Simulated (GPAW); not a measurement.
# Calculated records

## Settings that the conductance of an Os chain with an O atom bridging one bond needs

The cell holds 15 atoms: 14 Os and 1 O. Its edges and angles: a = 9.000 Å, b = 9.000 Å, c = 32.120 Å, α = 90.0°, β = 90.0°, γ = 90.0°. Regions: left lead, 7 atoms (7 Os); channel, 1 atom (1 O); right lead, 7 atoms (7 Os). Vacuum lies along a and b. The structure is stacked along c, and the current runs across the ab planes.

- method: GPAW LCAO, PAW setups; Landauer transmission from Green's functions with principal layers (ASE), zero bias (and 1 further level or step)
- program: GPAW 26.7.0
- settings of one run: DZP basis, PBE, grid spacing 0.18 Å, smearing width 0.1 eV, energies (-2, 2, 0.05) eV, broadening 0.0001 eV, 1×1×3 SCF mesh, 10 k-points along the leads, period 11.4 Å, temperature 300 K, bias (0.1, 0.2, 0.5, 1, 1.5, 2) V
- cost: 15 runs, 41 min in all on 1 thread of Arm Neoverse V2, shared host (the runs of this entry)
- notes: This run has no spin polarisation, although Os can carry a moment. The geometry was built from estimated bond lengths and not relaxed, so the numbers describe this model structure. The run had no spin polarisation, so a magnetic state, which chains and small molecules with open shells often have, wasn’t tested. Spin-orbit coupling is left out, which matters for the heavy atoms here. The currents use the zero-bias T(E) throughout, which holds only while the bias is small against the distance to the nearest feature.
- conductance at the base settings: 4.38 G₀
- range over the k-points along the lead (2 to 30): 4.38 to 4.39 G₀
- range over the k-points along the junction cell (1 to 6): 4.35 to 4.39 G₀
- range over the periods in a principal layer (3 to 6): 4.38 to 4.70 G₀
- range over the broadening (1.0e-6 to 0.05 eV): 2.35 to 4.39 G₀

At the base settings the conductance, averaged at 300 K, is 4.38 G₀. In the k-points along the lead, no value tried moves the conductance by 3 %.

[Hosts, paths, dates, database ids (printed as entryN), source tags and the programs' standing remarks are cut or masked in the printed files.]
